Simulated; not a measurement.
# Molecular dynamics of generalised stacking fault on (110) of a LiCl-LiBr solid solution (56 atoms), part 2 of 3

Aim: follow generalised stacking fault on (110) of a LiCl-LiBr solid solution (56 atoms) for a short time with forces from DFT, then look at structure and electrons in the last frame.

Kohn-Sham DFT, PBE, PAW (set soft_2), plane waves.

The cell: 28 Li, 10 Br and 18 Cl. The cell is under 6 Å thick along one periodic direction. The host structure and its lattice constant were typed by rule, without a check against the phase diagram.

So far. Step 2 (Single point at the start): Neighbours are counted within 3.06 Å (Li-Cl), 3.02 Å (Li-Br).

**3. Dynamics started at 900 K**

A Langevin thermostat couples each atom to a heat bath, at the price of damped dynamics. The time step is 1.0 fs.

Contents of input.yaml:

```yaml
crystal:
  lattice:
    - [7.44767, 0.0, 0.0]
    - [0.0, 5.2663, 0.0]
    - [1.2413, 0.0, 26.26686]
  atoms:
    [... the 56 atom lines of step 2 ...]
kpoints:
  mp_grid: { grid: [1, 2, 1] }
hamiltonian:
  xc: pbe
scf:
  occupations: { method: fermi_dirac, width: 0.025 }
output:
  forces: true
  stress: true
md:
  timestep: 1.0
  n_steps: 86
  ensemble: nvt_langevin
  temperature: 900
  initial_velocities: maxwell_boltzmann
  seed: 1793
```

Launch:

```bash
dft run input.yaml --threads 4 --pin off --max-ram 8192MiB --backend cpu --events-out ev --progress --plain --runs-dir out
```

Numbers of over 12 decimals in the logs are rounded to 6 here.

Log:

```text
Warning: md: disabling space-group detection — thermal motion breaks the input geometry's symmetry, so no spatial operation reduces the k-mesh or symmetrises the density; time reversal is kept, so that k and −k are solved as one point where they differ and the mesh holds both, and exact exchange and, on two spinor components, a DFT+U term hold to it where the run has them: [...]
Warning: output.stress: scf.convergence.dr2_threshold = 5.6e-8 eV (the default of an md: trajectory) is looser than the 5.6e-9 eV advised for a printed stress (1e-10 eV for each atom of the cell: 56). What an SCF threshold leaves in a stress goes as its square root, and in the free energy as the threshold itself, and one threshold admits the most on a small cell: [...]
[...]
Crystal: 56 atoms, lattice volume = 1030.230 Å³
Basis set: ecut = 420 eV, 20191 PW (Γ), exchange–correlation on 100×72×360 points (8 copies of the dense FFT grid, shifted against one another)
Bands: 196, of which v1, the nominal top of the filled ones, is band 140 counted from 1 (139 counted from 0)
Symmetry: 1 space group operations
k-points: 2
[...]
SCF iter   1: F=—  HF=-53085.965241 eV  |F-HF|=—  |Δ(HF+E_count)|=         —  Δρ=2.28e-3  dr2=5.95e-2  ethr=1.77e-3  ⟨swp⟩=8.5  Hψ=2002  notcnv=0  defer=71
[...]
SCF iter   7: F=-53085.958036 eV  HF=-53085.958036 eV  |F-HF|=7.28e-10  |Δ(HF+E_count)|=   1.98e-7  Δρ=9.42e-7  dr2=9.97e-9  ethr=2.00e-11  ⟨swp⟩=4.0  Hψ=1157  notcnv=0
SCF 1 converged in 7 iterations: F = -53085.958036 eV  dr2 = 9.97e-9
[...]
md step     0: t =     0.00 fs  T =   883.9 K  F+E_penalty+E_count = -53085.95803603 eV  E_kin = 6.398370 eV  P_inst = 2.6137 GPa  (7 SCF iters)
[... from here on, the SCF cycles and remarks between the steps are left out ...]
md step     1: t =     1.00 fs  T =   872.5 K  F+E_penalty+E_count = -53085.96081487 eV  E_kin = 6.315376 eV  P_inst = 2.6043 GPa  (6 SCF iters)
md step     2: t =     2.00 fs  T =   887.5 K  F+E_penalty+E_count = -53085.96074356 eV  E_kin = 6.424238 eV  P_inst = 2.6186 GPa  (6 SCF iters)
md step     3: t =     3.00 fs  T =   862.1 K  F+E_penalty+E_count = -53085.96111989 eV  E_kin = 6.240482 eV  P_inst = 2.6052 GPa  (6 SCF iters)
md step     4: t =     4.00 fs  T =   868.6 K  F+E_penalty+E_count = -53085.96333670 eV  E_kin = 6.287064 eV  P_inst = 2.6177 GPa  (6 SCF iters)
md step     5: t =     5.00 fs  T =   904.8 K  F+E_penalty+E_count = -53085.96206778 eV  E_kin = 6.549235 eV  P_inst = 2.6574 GPa  (4 SCF iters)
md step     6: t =     6.00 fs  T =   881.4 K  F+E_penalty+E_count = -53085.95192094 eV  E_kin = 6.380217 eV  P_inst = 2.6589 GPa  (5 SCF iters)
md step     7: t =     7.00 fs  T =   881.6 K  F+E_penalty+E_count = -53085.93209076 eV  E_kin = 6.381807 eV  P_inst = 2.6840 GPa  (5 SCF iters)
md step     8: t =     8.00 fs  T =   933.2 K  F+E_penalty+E_count = -53085.90375563 eV  E_kin = 6.755384 eV  P_inst = 2.7539 GPa  (5 SCF iters)
md step     9: t =     9.00 fs  T =   928.7 K  F+E_penalty+E_count = -53085.86245179 eV  E_kin = 6.722795 eV  P_inst = 2.7891 GPa  (5 SCF iters)
md step    10: t =    10.00 fs  T =   918.4 K  F+E_penalty+E_count = -53085.80698392 eV  E_kin = 6.647785 eV  P_inst = 2.8278 GPa  (6 SCF iters)
md step    11: t =    11.00 fs  T =   886.7 K  F+E_penalty+E_count = -53085.73840400 eV  E_kin = 6.418551 eV  P_inst = 2.8580 GPa  (4 SCF iters)
md step    12: t =    12.00 fs  T =   840.2 K  F+E_penalty+E_count = -53085.65530039 eV  E_kin = 6.081922 eV  P_inst = 2.8843 GPa  (5 SCF iters)
md step    13: t =    13.00 fs  T =   814.2 K  F+E_penalty+E_count = -53085.55795896 eV  E_kin = 5.893800 eV  P_inst = 2.9329 GPa  (5 SCF iters)
md step    14: t =    14.00 fs  T =   811.3 K  F+E_penalty+E_count = -53085.44877643 eV  E_kin = 5.872871 eV  P_inst = 3.0056 GPa  (5 SCF iters)
md step    15: t =    15.00 fs  T =   785.4 K  F+E_penalty+E_count = -53085.33106632 eV  E_kin = 5.685017 eV  P_inst = 3.0657 GPa  (5 SCF iters)
md step    16: t =    16.00 fs  T =   751.4 K  F+E_penalty+E_count = -53085.20619297 eV  E_kin = 5.438750 eV  P_inst = 3.1232 GPa  (5 SCF iters)
md step    17: t =    17.00 fs  T =   728.0 K  F+E_penalty+E_count = -53085.07020282 eV  E_kin = 5.269933 eV  P_inst = 3.1926 GPa  (5 SCF iters)
md step    18: t =    18.00 fs  T =   734.8 K  F+E_penalty+E_count = -53084.92572046 eV  E_kin = 5.318546 eV  P_inst = 3.2872 GPa  (5 SCF iters)
md step    19: t =    19.00 fs  T =   698.2 K  F+E_penalty+E_count = -53084.77857473 eV  E_kin = 5.054081 eV  P_inst = 3.3508 GPa  (4 SCF iters)
md step    20: t =    20.00 fs  T =   688.9 K  F+E_penalty+E_count = -53084.62979465 eV  E_kin = 4.986723 eV  P_inst = 3.4352 GPa  (6 SCF iters)
md step    21: t =    21.00 fs  T =   684.0 K  F+E_penalty+E_count = -53084.48002623 eV  E_kin = 4.950860 eV  P_inst = 3.5240 GPa  (4 SCF iters)
md step    22: t =    22.00 fs  T =   668.5 K  F+E_penalty+E_count = -53084.33048646 eV  E_kin = 4.839166 eV  P_inst = 3.6057 GPa  (5 SCF iters)
md step    23: t =    23.00 fs  T =   642.8 K  F+E_penalty+E_count = -53084.18668020 eV  E_kin = 4.653250 eV  P_inst = 3.6775 GPa  (4 SCF iters)
[...]
md step    79: t =    79.00 fs  T =   813.1 K  F+E_penalty+E_count = -53082.47010008 eV  E_kin = 5.885899 eV  P_inst = 4.2208 GPa  (4 SCF iters)
md step    80: t =    80.00 fs  T =   830.1 K  F+E_penalty+E_count = -53082.43719378 eV  E_kin = 6.008706 eV  P_inst = 4.2293 GPa  (6 SCF iters)
md step    81: t =    81.00 fs  T =   872.6 K  F+E_penalty+E_count = -53082.39864636 eV  E_kin = 6.316536 eV  P_inst = 4.2604 GPa  (4 SCF iters)
md step    82: t =    82.00 fs  T =   885.8 K  F+E_penalty+E_count = -53082.35882875 eV  E_kin = 6.411604 eV  P_inst = 4.2686 GPa  (5 SCF iters)
md step    83: t =    83.00 fs  T =   858.7 K  F+E_penalty+E_count = -53082.32361065 eV  E_kin = 6.215764 eV  P_inst = 4.2444 GPa  (4 SCF iters)
md step    84: t =    84.00 fs  T =   844.7 K  F+E_penalty+E_count = -53082.29313662 eV  E_kin = 6.114182 eV  P_inst = 4.2306 GPa  (5 SCF iters)
md step    85: t =    85.00 fs  T =   842.9 K  F+E_penalty+E_count = -53082.26553984 eV  E_kin = 6.101438 eV  P_inst = 4.2270 GPa  (5 SCF iters)
md step    86: t =    86.00 fs  T =   844.6 K  F+E_penalty+E_count = -53082.24080288 eV  E_kin = 6.113369 eV  P_inst = 4.2267 GPa  (6 SCF iters)
SCF converged after 6 iterations
Free energy (F): -53082.240803 eV
[...]
Internal energy: -53082.240803 eV  (E = F + TS)
E sigma→0 (E₀):  -53082.240803 eV
Fermi energy:    4.849006 eV
[...]
--- Forces (eV/Å), atoms counted from 1 ---
  atom   1  Li     0.25030872     0.19083467    -1.66904598
  atom   2  Br    -1.06798316    -0.11146612     1.45286779
  atom   3  Li    -0.59493760    -0.09638496    -0.45563274
  atom   4  Cl     0.16619501    -0.24286226    -0.16191430
  atom   5  Li    -0.19611596    -0.04676795    -0.25437419
  atom   6  Cl    -0.17110660    -0.03406429    -0.38192048
  atom   7  Li    -0.39851754     0.38298629     0.02297995
  atom   8  Cl    -0.00135005    -0.19336268     0.05778427
  atom   9  Li    -0.42419188     0.20896678    -0.53962982
  atom  10  Cl    -0.45505392    -0.28740250    -0.50047991
  atom  11  Li     0.82544563    -0.16669165     0.82825683
  atom  12  Cl    -0.01242559    -0.23433129     0.09196286
  atom  13  Li     0.04660208     0.20038846     0.14513859
  atom  14  Cl     0.01412333    -0.09339705    -0.04696446
[...]
atom  55  Li     0.01506706    -0.40176377     0.22239305
  atom  56  Br     0.68735212     0.44750594     0.05987625
  max |Σ_I F_I| component: 2.48e-5 eV/Å
--- Stress (GPa, compression-positive) ---
        5.503315       0.189682      -0.006305
        0.189682       1.806185       0.180506
       -0.006306       0.180506       3.469092
  P = ⅓ Tr σ = 3.5929 GPa (35.929 kbar)
--- MD trajectory: 86 steps, t = 0.0 → 86.0 fs ---
  final state: T = 844.6 K   F+E_penalty+E_count = -53082.24080288 eV   E_kin = 6.113369 eV
```

Elapsed: 7.3 min, on 4 threads of Arm Neoverse V2, shared host; peak memory 2.5 GiB.

The program notes that the SCF threshold is loose for the stress and it switched symmetry off.

The trajectory, sampled:

| time (fs) | T (K) | potential (meV/atom) |
| --- | --- | --- |
| 0.0 | 884 | 0.0 |
| 6.0 | 881 | 0.1 |
| 11.0 | 887 | 3.9 |
| 17.0 | 728 | 15.9 |
| 23.0 | 643 | 31.6 |
| 29.0 | 576 | 45.9 |
| 34.0 | 554 | 56.3 |
| 40.0 | 537 | 64.8 |
| 46.0 | 582 | 68.0 |
| 52.0 | 625 | 66.2 |
| 57.0 | 637 | 63.1 |
| 63.0 | 657 | 59.9 |
| 69.0 | 726 | 58.6 |
| 75.0 | 784 | 60.2 |
| 80.0 | 830 | 62.9 |
| 86.0 | 845 | 66.4 |

Mean square displacement from the first frame to the last: Li 0.27 Å², Br 0.083 Å², Cl 0.15 Å².

Table of mean square displacement by time lag:

| time lag (fs) | Br (Å²) | Cl (Å²) | Li (Å²) |
| --- | --- | --- | --- |
| 1.0 | 2.1e-5 | 4.8e-5 | 2.6e-4 |
| 2.0 | 8.3e-5 | 1.9e-4 | 0.00105 |
| 4.0 | 3.3e-4 | 7.5e-4 | 0.00413 |
| 6.0 | 7.2e-4 | 0.00164 | 0.00913 |
| 8.0 | 0.00127 | 0.00286 | 0.0159 |
| 9.0 | 0.00159 | 0.00359 | 0.0200 |
| 11.0 | 0.00234 | 0.00524 | 0.0291 |
| 13.0 | 0.00321 | 0.00715 | 0.0397 |
| 15.0 | 0.00421 | 0.00929 | 0.0514 |
| 16.0 | 0.00475 | 0.0104 | 0.0577 |
| 18.0 | 0.00591 | 0.0129 | 0.0708 |
| 20.0 | 0.00717 | 0.0155 | 0.0846 |
| 22.0 | 0.00855 | 0.0183 | 0.0988 |
| 23.0 | 0.00928 | 0.0198 | 0.106 |
| 25.0 | 0.0108 | 0.0228 | 0.121 |
| 27.0 | 0.0125 | 0.0259 | 0.135 |
| 29.0 | 0.0142 | 0.0292 | 0.149 |
| 30.0 | 0.0151 | 0.0308 | 0.156 |
| 32.0 | 0.0170 | 0.0342 | 0.170 |
| 34.0 | 0.0191 | 0.0377 | 0.183 |
| 36.0 | 0.0212 | 0.0412 | 0.195 |
| 37.0 | 0.0223 | 0.0430 | 0.200 |
| 39.0 | 0.0245 | 0.0467 | 0.211 |
| 41.0 | 0.0268 | 0.0504 | 0.220 |
| 43.0 | 0.0292 | 0.0541 | 0.228 |

Over the second half of 86 fs the temperature averages 703 K, rising from about 589 to 830 K (means over the first and last quarter of that half). From first frame to last Li has the largest mean square displacement, 0.27 Å² at the end; the farthest move is 1.17 Å. The mean temperature of 703 K lies well off the 900 K of the input, so the thermostat hasn't yet brought the run to equilibrium. The run spans 0.09 ps, too short for its means to be equilibrium values.

**4. Structure statistics late in the run**

The g(r) is a mean over the second half.

Density 2.63 g/cm³, 18.40 Å³ an atom.

Mean of 16 frames. Pair distribution functions g(r), in bins of 0.2 Å:

| r (Å) | total | Li-Li | Li-Cl | Li-Br | Cl-Cl | Cl-Br | Br-Br |
| --- | --- | --- | --- | --- | --- | --- | --- |
| 2.00 | 0.05 | 0.00 | 0.15 | 0.00 | 0.00 | 0.00 | 0.00 |
| 2.20 | 0.91 | 0.00 | 2.30 | 0.94 | 0.00 | 0.00 | 0.00 |
| 2.40 | 1.57 | 0.00 | 3.77 | 2.05 | 0.00 | 0.00 | 0.00 |
| 2.60 | 1.73 | 0.00 | 2.73 | 4.79 | 0.00 | 0.00 | 0.00 |
| 2.80 | 1.10 | 0.13 | 2.04 | 2.33 | 0.00 | 0.00 | 0.00 |
| 3.00 | 0.71 | 0.46 | 1.29 | 0.92 | 0.00 | 0.11 | 0.00 |
| 3.20 | 0.66 | 1.08 | 0.62 | 0.64 | 0.27 | 0.43 | 0.00 |
| 3.40 | 0.94 | 2.12 | 0.11 | 0.24 | 1.34 | 1.08 | 2.23 |
| 3.60 | 1.94 | 2.86 | 0.04 | 0.20 | 4.22 | 5.02 | 5.11 |
| 3.80 | 1.61 | 2.49 | 0.03 | 0.15 | 4.59 | 3.56 | 2.34 |
| 4.00 | 0.99 | 1.74 | 0.30 | 0.51 | 1.61 | 1.22 | 1.81 |
| 4.20 | 0.80 | 1.04 | 0.76 | 0.74 | 0.83 | 0.45 | 0.94 |
| 4.40 | 0.79 | 0.51 | 1.28 | 1.22 | 0.00 | 0.30 | 0.00 |
| 4.60 | 0.83 | 0.31 | 1.49 | 1.45 | 0.00 | 0.11 | 0.14 |
| 4.80 | 0.63 | 0.33 | 1.08 | 0.69 | 0.07 | 0.43 | 0.58 |
| 5.00 | 0.48 | 0.30 | 0.51 | 0.61 | 0.51 | 0.61 | 0.33 |
| 5.20 | 1.07 | 1.57 | 0.44 | 0.74 | 1.98 | 0.82 | 3.11 |
| 5.40 | 0.67 | 0.48 | 0.80 | 1.06 | 0.44 | 0.31 | 0.51 |
| 5.60 | 1.16 | 0.45 | 2.23 | 1.47 | 0.14 | 0.47 | 0.17 |
| 5.80 | 1.35 | 0.68 | 2.33 | 2.14 | 0.34 | 0.12 | 0.00 |
| 6.00 | 1.50 | 1.00 | 2.17 | 2.20 | 0.71 | 0.67 | 0.20 |
| 6.20 | 1.46 | 1.42 | 1.35 | 1.46 | 1.48 | 1.85 | 1.26 |
| 6.40 | 1.36 | 1.60 | 0.59 | 0.64 | 2.47 | 2.83 | 2.34 |
| 6.60 | 1.03 | 1.60 | 0.27 | 0.28 | 2.08 | 1.82 | 2.21 |
| 6.80 | 0.61 | 1.19 | 0.08 | 0.24 | 0.95 | 0.99 | 1.02 |
| 7.00 | 0.40 | 0.90 | 0.06 | 0.21 | 0.52 | 0.51 | 0.09 |
| 7.20 | 0.48 | 0.83 | 0.15 | 0.30 | 0.58 | 0.96 | 0.16 |
| 7.40 | 0.96 | 1.29 | 0.61 | 0.58 | 1.55 | 0.88 | 2.43 |

[end of part 2 of 3]

[Logs are printed without paths, hosts, clocks, repeated set-up lines and the standing remarks that a program may print on its own settings, such as how far it seeks lower states.]

[Hosts, paths, dates, database ids (printed as entryN), source tags and the programs' standing remarks are cut or masked in the printed files.]
